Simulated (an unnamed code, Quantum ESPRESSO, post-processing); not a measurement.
# honeycomb AsN, layer by layer, part 3 of 8

What does each added layer of honeycomb AsN bring in screening, and what does it do to the gap?

Quantum ESPRESSO 7.5; plane-wave DFT, PBEsol, GBRV ultrasoft pseudopotentials; geometry by the unnamed code with PAW datasets.

So far. Step 3 (Self-consistent run, 1 layer: no field): The run needed 11 iterations to bring the estimated error under 1e-09 Ry; the largest force on any atom, held or free, is 0.06 eV/Å. Step 6 (Potential by pp.x, 1 layer): The slope in the vacuum is 0.100 eV/Å for an applied 0.10 V/Å, as it should be.

## (7) Band structure, 1 layer: no field

A bands run reads the converged density and follows the path given under K_POINTS.

The input, n1.f0.bands.in:

```
&control
  prefix = 'n1.f0.bands'
  outdir = './out'
  pseudo_dir = './pseudo'
  calculation = 'bands'
  tefield = .true.
  dipfield = .true.
/
&system
  ibrav = 0
  nat = 2
  ntyp = 2
  ecutwfc = 40
  ecutrho = 200
  occupations = 'smearing'
  smearing = 'fd'
  degauss = 0.004
  edir = 3
  emaxpos = 0.97
  eopreg = 0.04
  eamp = 0.0
  nbnd = 9
/
&electrons
  conv_thr = 1e-07
  mixing_beta = 0.4
  electron_maxstep = 120
  mixing_mode = 'local-TF'
/
ATOMIC_SPECIES
  N   14.0070  n_pbesol_v1.2.uspp.F.UPF
  As  74.9216  as_pbesol_v1.uspp.F.UPF
CELL_PARAMETERS angstrom
  2.96654831173533 -0.00000000000000 0.00000000000000
  -1.48327415586766 2.56910619951663 0.00000000000000
  0.00000000000000 0.00000000000000 17.97000000000000
ATOMIC_POSITIONS crystal
  N   0.666666666667 0.333333333333 0.473572765803
  As  0.333333333333 0.666666666667 0.526427234197
K_POINTS crystal_b
4
  0.0000000000 0.0000000000 0.0000000000 12
  0.5000000000 0.0000000000 0.0000000000 12
  0.3333333333 0.3333333333 0.0000000000 12
  0.0000000000 0.0000000000 0.0000000000 1
```

On the command line:

```bash
> cp -r out/n1.f0.save out/n1.f0.bands.save
> cp out/n1.f0.xml out/n1.f0.bands.xml
> OMP_NUM_THREADS=1 mpirun -n 4 pw.x -nk 4 -in n1.f0.bands.in > n1.f0.bands.out
```

What it wrote:

```text
[banner, memory and clock lines left out]
Program PWSCF v.7.5 starts

          URL

     Presently no symmetry can be used with electric field

     Atomic positions and unit cell read from directory:
     ./out/n1.f0.bands.save/

     G-vector sticks info

     bravais-lattice index     =            0
     lattice parameter (alat)  =       5.6060  a.u.
     unit-cell volume          =     924.2260 (a.u.)^3
     number of atoms/cell      =            2
     number of atomic types    =            2
     number of electrons       =        10.00
     number of Kohn-Sham states=            9
     kinetic-energy cutoff     =      40.0000  Ry
     charge density cutoff     =     200.0000  Ry
     Exchange-correlation= SLA  PW   PSX  PSC
                           (   1   4  10   8   0   0   0)

     celldm(1)=   5.605964  celldm(2)=   0.000000  celldm(3)=   0.000000
     celldm(4)=   0.000000  celldm(5)=   0.000000  celldm(6)=   0.000000

     crystal axes: (cart. coord. in units of alat)
               a(1) = (   1.000000  -0.000000   0.000000 )
               a(2) = (  -0.500000   0.866025   0.000000 )
               a(3) = (   0.000000   0.000000   6.057545 )

     reciprocal axes: (cart. coord. in units 2 pi/alat)
               b(1) = (  1.000000  0.577350 -0.000000 )
               b(2) = (  0.000000  1.154701 -0.000000 )
               b(3) = ( -0.000000 -0.000000  0.165083 )

     PseudoPot. # 1 for N  read from file:
     ./pseudo/n_pbesol_v1.2.uspp.F.UPF
     Pseudo is Ultrasoft + core correction, Zval =  5.0
     Generated by new atomic code, or converted to UPF format
     Using radial grid of  729 points,  4 beta functions with:
                l(1) =   0
                l(2) =   0
                l(3) =   1
                l(4) =   1
     Q(r) pseudized with  8 coefficients,  rinner =    0.900   0.900   0.900

     PseudoPot. # 2 for As read from file:
     ./pseudo/as_pbesol_v1.uspp.F.UPF
     Pseudo is Ultrasoft + core correction, Zval =  5.0
     Generated by new atomic code, or converted to UPF format
     Using radial grid of  875 points,  6 beta functions with:
                l(1) =   0
                l(2) =   0
                l(3) =   1
                l(4) =   1
                l(5) =   2
                l(6) =   2
     Q(r) pseudized with  8 coefficients,  rinner =    1.300   1.300   1.300
                                                       1.300   1.300

     atomic species   valence    mass     pseudopotential
     N                 5.00    14.00700     N ( 1.00)
     As                5.00    74.92160     As( 1.00)

     No symmetry found

   Cartesian axes

     site n.     atom                  positions (alat units)
         1        N      tau(   1) = (   0.5000000   0.2886751   2.8686884  )
         2        As     tau(   2) = (  -0.0000000   0.5773503   3.1888567  )

     number of k points=    37  Fermi-Dirac smearing, width (Ry)=  0.0040
                       cart. coord. in units 2pi/alat
        k(    1) = (   0.0000000   0.0000000   0.0000000), wk =   0.0540541
        k(    2) = (   0.0416667   0.0240563   0.0000000), wk =   0.0540541
        k(    3) = (   0.0833333   0.0481125   0.0000000), wk =   0.0540541
        k(    4) = (   0.1250000   0.0721688   0.0000000), wk =   0.0540541
        k(    5) = (   0.1666667   0.0962250   0.0000000), wk =   0.0540541
        k(    6) = (   0.2083333   0.1202813   0.0000000), wk =   0.0540541
        k(    7) = (   0.2500000   0.1443376   0.0000000), wk =   0.0540541
        k(    8) = (   0.2916667   0.1683938   0.0000000), wk =   0.0540541
        k(    9) = (   0.3333333   0.1924501   0.0000000), wk =   0.0540541
        k(   10) = (   0.3750000   0.2165064   0.0000000), wk =   0.0540541
        k(   11) = (   0.4166667   0.2405626   0.0000000), wk =   0.0540541
        k(   12) = (   0.4583333   0.2646189   0.0000000), wk =   0.0540541
        k(   13) = (   0.5000000   0.2886751   0.0000000), wk =   0.0540541
        k(   14) = (   0.4861111   0.3127314   0.0000000), wk =   0.0540541
        k(   15) = (   0.4722222   0.3367877   0.0000000), wk =   0.0540541
        k(   16) = (   0.4583333   0.3608439   0.0000000), wk =   0.0540541
        k(   17) = (   0.4444444   0.3849002   0.0000000), wk =   0.0540541
        k(   18) = (   0.4305556   0.4089564   0.0000000), wk =   0.0540541
        k(   19) = (   0.4166667   0.4330127   0.0000000), wk =   0.0540541
        k(   20) = (   0.4027778   0.4570690   0.0000000), wk =   0.0540541
        k(   21) = (   0.3888889   0.4811252   0.0000000), wk =   0.0540541
        k(   22) = (   0.3750000   0.5051815   0.0000000), wk =   0.0540541
        k(   23) = (   0.3611111   0.5292377   0.0000000), wk =   0.0540541
        k(   24) = (   0.3472222   0.5532940   0.0000000), wk =   0.0540541
        k(   25) = (   0.3333333   0.5773503   0.0000000), wk =   0.0540541
        k(   26) = (   0.3055556   0.5292377   0.0000000), wk =   0.0540541
        k(   27) = (   0.2777778   0.4811252   0.0000000), wk =   0.0540541
        k(   28) = (   0.2500000   0.4330127   0.0000000), wk =   0.0540541
        k(   29) = (   0.2222222   0.3849002   0.0000000), wk =   0.0540541
        k(   30) = (   0.1944444   0.3367877   0.0000000), wk =   0.0540541
        k(   31) = (   0.1666667   0.2886751   0.0000000), wk =   0.0540541
        k(   32) = (   0.1388889   0.2405626   0.0000000), wk =   0.0540541
        k(   33) = (   0.1111111   0.1924501   0.0000000), wk =   0.0540541
        k(   34) = (   0.0833333   0.1443376   0.0000000), wk =   0.0540541
        k(   35) = (   0.0555556   0.0962250   0.0000000), wk =   0.0540541
        k(   36) = (   0.0277778   0.0481125   0.0000000), wk =   0.0540541
        k(   37) = (   0.0000000   0.0000000   0.0000000), wk =   0.0540541

     Dense  grid:    44289 G-vectors     FFT dimensions: (  25,  25, 160)

     Smooth grid:    31637 G-vectors     FFT dimensions: (  24,  24, 144)

     The potential is recalculated from file :
     ./out/n1.f0.bands.save/charge-density

     negative rho (up, down):  2.526E-04 0.000E+00

     Adding external electric field

     Computed dipole along edir(3) :
        Dipole                0.1443 Ry au,          0.3667 Debye
        Dipole field          0.0020 Ry au,

        Potential amp.       -0.1279 Ry
        Total length         32.6000 bohr

     Starting wfcs are    8 randomized atomic wfcs +    1 random wfcs

     Band Structure Calculation
     Davidson diagonalization with overlap

     ethr =  1.00E-09,  avg # of iterations = 40.0

     End of band structure calculation

          k = 0.0000 0.0000 0.0000 (  3969 PWs)   bands (ev):

   -21.7622 -11.6056  -5.5390  -5.5390  -4.3578  -1.3999   1.5370   2.3750
     2.3750

          k = 0.0417 0.0241 0.0000 (  3969 PWs)   bands (ev):

   -21.7308 -11.5892  -5.7605  -5.5818  -4.3184  -1.2450   1.5786   2.2327
     2.4140

          k = 0.0833 0.0481 0.0000 (  3981 PWs)   bands (ev):

   -21.6368 -11.5443  -6.3023  -5.7035  -4.2412  -0.8727   1.6791   1.8989
     2.5210

          k = 0.1250 0.0722 0.0000 (  3970 PWs)   bands (ev):

   -21.4812 -11.4861  -6.9868  -5.8877  -4.1575  -0.4765   1.4072   1.9615
     2.6697

          k = 0.1667 0.0962 0.0000 (  3976 PWs)   bands (ev):

   -21.2658 -11.4491  -7.6860  -6.1124  -4.0754  -0.3115   1.1547   2.2596
     2.8271

          k = 0.2083 0.1203 0.0000 (  3962 PWs)   bands (ev):

   -20.9937 -11.5004  -8.2823  -6.3559  -4.0082  -0.5494   1.2369   2.6290
     2.9641

          k = 0.2500 0.1443 0.0000 (  3962 PWs)   bands (ev):

   -20.6696 -11.7335  -8.6516  -6.5990  -3.9815  -0.9746   1.4500   3.0387
     3.0633

          k = 0.2917 0.1684 0.0000 (  3954 PWs)   bands (ev):

   -20.3012 -12.1861  -8.7355  -6.8263  -4.0320  -1.3886   1.6134   3.1211
     3.4737

          k = 0.3333 0.1925 0.0000 (  3938 PWs)   bands (ev):

   -19.9011 -12.7820  -8.5938  -7.0260  -4.1951  -1.7077   1.6824   3.1446
     3.9384

          k = 0.3750 0.2165 0.0000 (  3928 PWs)   bands (ev):

   -19.4916 -13.4102  -8.3234  -7.1893  -4.4722  -1.9093   1.6825   3.1457
     4.4277

          k = 0.4167 0.2406 0.0000 (  3934 PWs)   bands (ev):

   -19.1113 -13.9744  -8.0076  -7.3100  -4.8085  -2.0166   1.6579   3.1367
     4.8913

          k = 0.4583 0.2646 0.0000 (  3942 PWs)   bands (ev):

   -18.8250 -14.3802  -7.7358  -7.3840  -5.1030  -2.0654   1.6370   3.1273
     5.2269

          k = 0.5000 0.2887 0.0000 (  3940 PWs)   bands (ev):

   -18.7151 -14.5313  -7.6224  -7.4089  -5.2258  -2.0792   1.6296   3.1234
     5.3462

          k = 0.4861 0.3127 0.0000 (  3944 PWs)   bands (ev):

   -18.7077 -14.5261  -7.7371  -7.3473  -5.2225  -2.0323   1.6558   3.0665
     5.3644

          k = 0.4722 0.3368 0.0000 (  3948 PWs)   bands (ev):

   -18.6856 -14.5109  -7.9743  -7.2597  -5.2128  -1.9038   1.7351   2.9078
     5.4167

          k = 0.4583 0.3608 0.0000 (  3944 PWs)   bands (ev):

   -18.6494 -14.4867  -8.2786  -7.1769  -5.1982  -1.7243   1.8688   2.6767
     5.4992

          k = 0.4444 0.3849 0.0000 (  3942 PWs)   bands (ev):

   -18.6000 -14.4553  -8.6263  -7.0927  -5.1806  -1.5316   2.0540   2.4106
     5.6097

          k = 0.4306 0.4090 0.0000 (  3946 PWs)   bands (ev):

   -18.5391 -14.4193  -8.9947  -7.0019  -5.1631  -1.3600   2.1099   2.3176
     5.7493

          k = 0.4167 0.4330 0.0000 (  3934 PWs)   bands (ev):

   -18.4687 -14.3823  -9.3624  -6.9021  -5.1494  -1.2343   1.8648   2.5835
     5.9210

          k = 0.4028 0.4571 0.0000 (  3930 PWs)   bands (ev):

   -18.3920 -14.3487  -9.7098  -6.7934  -5.1441  -1.1660   1.6525   2.8732
     6.1291

          k = 0.3889 0.4811 0.0000 (  3936 PWs)   bands (ev):

   -18.3130 -14.3229 -10.0190  -6.6777  -5.1516  -1.1527   1.4932   3.1501
     6.3768

          k = 0.3750 0.5052 0.0000 (  3940 PWs)   bands (ev):

   -18.2372 -14.3088 -10.2741  -6.5599  -5.1752  -1.1792   1.3880   3.3856
     6.6632

          k = 0.3611 0.5292 0.0000 (  3924 PWs)   bands (ev):

   -18.1717 -14.3074 -10.4624  -6.4491  -5.2132  -1.2228   1.3284   3.5590
     6.9793

          k = 0.3472 0.5533 0.0000 (  3920 PWs)   bands (ev):

   -18.1252 -14.3144 -10.5760  -6.3621  -5.2550  -1.2605   1.3015   3.6609
     7.3023

          k = 0.3333 0.5774 0.0000 (  3918 PWs)   bands (ev):

   -18.1076 -14.3199 -10.6132  -6.3261  -5.2760  -1.2754   1.2948   3.6931
     7.5253

          k = 0.3056 0.5292 0.0000 (  3926 PWs)   bands (ev):

   -18.1935 -14.2670 -10.4790  -6.4960  -5.1598  -1.2102   1.3078   3.5880
     6.8640

          k = 0.2778 0.4811 0.0000 (  3942 PWs)   bands (ev):

   -18.4620 -14.0507 -10.1259  -6.9149  -4.8754  -1.0355   1.3330   3.3351
     6.0643

          k = 0.2500 0.4330 0.0000 (  3928 PWs)   bands (ev):

   -18.8736 -13.6547  -9.6243  -7.4156  -4.5511  -0.8104   1.3853   3.0000
     5.3262

          k = 0.2222 0.3849 0.0000 (  3934 PWs)   bands (ev):

   -19.3574 -13.1266  -9.0321  -7.8911  -4.2643  -0.5908   1.4996   2.6129
     4.6622

          k = 0.1944 0.3368 0.0000 (  3958 PWs)   bands (ev):

   -19.8540 -12.5390  -8.4719  -8.1862  -4.0618  -0.3909   1.6568   2.2193
     4.0591

          k = 0.1667 0.2887 0.0000 (  3953 PWs)   bands (ev):

   -20.3248 -11.9901  -8.5185  -7.6777  -3.9642  -0.1822   1.5448   2.1108
     3.5151

          k = 0.1389 0.2406 0.0000 (  3971 PWs)   bands (ev):

   -20.7461 -11.6057  -8.4080  -7.0609  -3.9617   0.0509   1.1493   2.2505
     3.0660

          k = 0.1111 0.1925 0.0000 (  3975 PWs)   bands (ev):

   -21.1036 -11.4530  -7.9568  -6.5157  -4.0235   0.1388   0.9413   2.2176
     2.7996

          k = 0.0833 0.1443 0.0000 (  3981 PWs)   bands (ev):

   -21.3885 -11.4617  -7.2629  -6.0814  -4.1160  -0.2132   1.2429   1.9876
     2.6773

          k = 0.0556 0.0962 0.0000 (  3969 PWs)   bands (ev):

   -21.5951 -11.5265  -6.4910  -5.7753  -4.2149  -0.7285   1.7257   1.7680
     2.5483

          k = 0.0278 0.0481 0.0000 (  3973 PWs)   bands (ev):

   -21.7203 -11.5839  -5.8272  -5.5971  -4.3075  -1.1970   1.5924   2.1884
     2.4257

          k = 0.0000 0.0000 0.0000 (  3969 PWs)   bands (ev):

   -21.7622 -11.6056  -5.5390  -5.5390  -4.3578  -1.3999   1.5370   2.3750
     2.3750

     XML data file, pseudopotentials, collected wavefunctions

```

Numbers from this step:

* dipole along the normal: 0.07634 e·Å
* valence top, on the run's zero: -3.962 eV
* conduction bottom, on the run's zero: -2.079 eV
* gap by band count: 1.883 eV

Band numbers count within the set of bands kept for display. The electronic bands at the labelled points (eV, zero at the highest filled level of the SCF mesh; v1 is the highest filled band, c1 the lowest empty one):

```tsv
point	v4	v3	v2	v1	c1	c2	c3	c4
Γ	-7.64	-1.57	-1.57	-0.39	2.56	5.50	6.34	6.34
halfway	-7.77	-4.69	-2.63	-0.02	2.99	5.41	7.00	7.03
M	-10.57	-3.66	-3.44	-1.26	1.89	5.59	7.09	9.31
halfway	-10.42	-5.40	-2.94	-1.19	2.73	5.83	6.55	9.89
K	-10.36	-6.65	-2.36	-1.31	2.69	5.26	7.66	11.49
halfway	-8.03	-4.55	-3.71	0.00	3.78	5.51	6.08	7.48
Γ	-7.64	-1.57	-1.57	-0.39	2.56	5.50	6.34	6.34
```

The electronic bands as a text plot (rows in eV, shown from -8.0 to 6.3 only):

```
    6.0 |++++++++               ++++              ++++++++++  +++
    5.4 |++++++  +++++++++++++++    ++++++++++++++++++    +++++++
    4.8 |      ++                                     ++++
    4.2 |                                             ++++
    3.7 |    +++++                              ++++++    ++
    3.1 |   +     ++                +++     ++++            ++++
    2.5 |+++        ++++        ++++   +++++                    +
    1.9 |               ++++++++
    1.3 |
    0.7 |
    0.1 |    ***********                          **********
   -0.5 |****           *                     ****          *****
   -1.1 |                *********************
   -1.7 |******                                             *****
   -2.3 |   *  ***                    ******            ******
   -2.9 |    **   ******        ******      **        **
   -3.5 |      **       ********              **    **    **
   -4.1 |        *      ***    **               ****    **
   -4.7 |         ******         *                ******
   -5.3 |                         **            **
   -5.9 |                           **      ****
   -6.5 |                             ******
   -7.1 |
   -7.7 |***********                                  ***********
         Γ                   M           K                      Γ
```

Along this path the valence top lies between K and Γ and the conduction bottom at M.

## (8) Polarisability from the dipole between 0 and 0.1 V/A, 1 layer

Read from the output:

- change of slope in the vacuum: 0.09999 eV/Å
- polarisability a cell: 1.889 Å³
- sheet polarisability 4πα/A: 3.115 Å

Table of change of the potential energy, second field less first by z:

```tsv
z (Å)	change of the potential energy, second field less first (eV)
0	-0.403
1	-0.675
2	-0.575
3	-0.475
4	-0.375
5	-0.275
6	-0.175
7	-0.0804
8	-0.0159
9	3.5e-5
10	0.00638
11	0.0375
12	0.118
13	0.214
14	0.314
15	0.414
16	0.514
17	0.614
```

[end of part 3 of 8]

[Logs are printed without paths, hosts, clocks, repeated set-up lines and the standing remarks that a program may print on its own settings, such as how far it seeks lower states.]

[Hosts, paths, dates, database ids (printed as entryN), source tags and the programs' standing remarks are cut or masked in the printed files.]

[Maps of the electrostatic potential energy from the unnamed code leave out the sawtooth potential of an applied field or a dipole correction, so their vacuum need not be flat; planar profiles and work functions include it.]
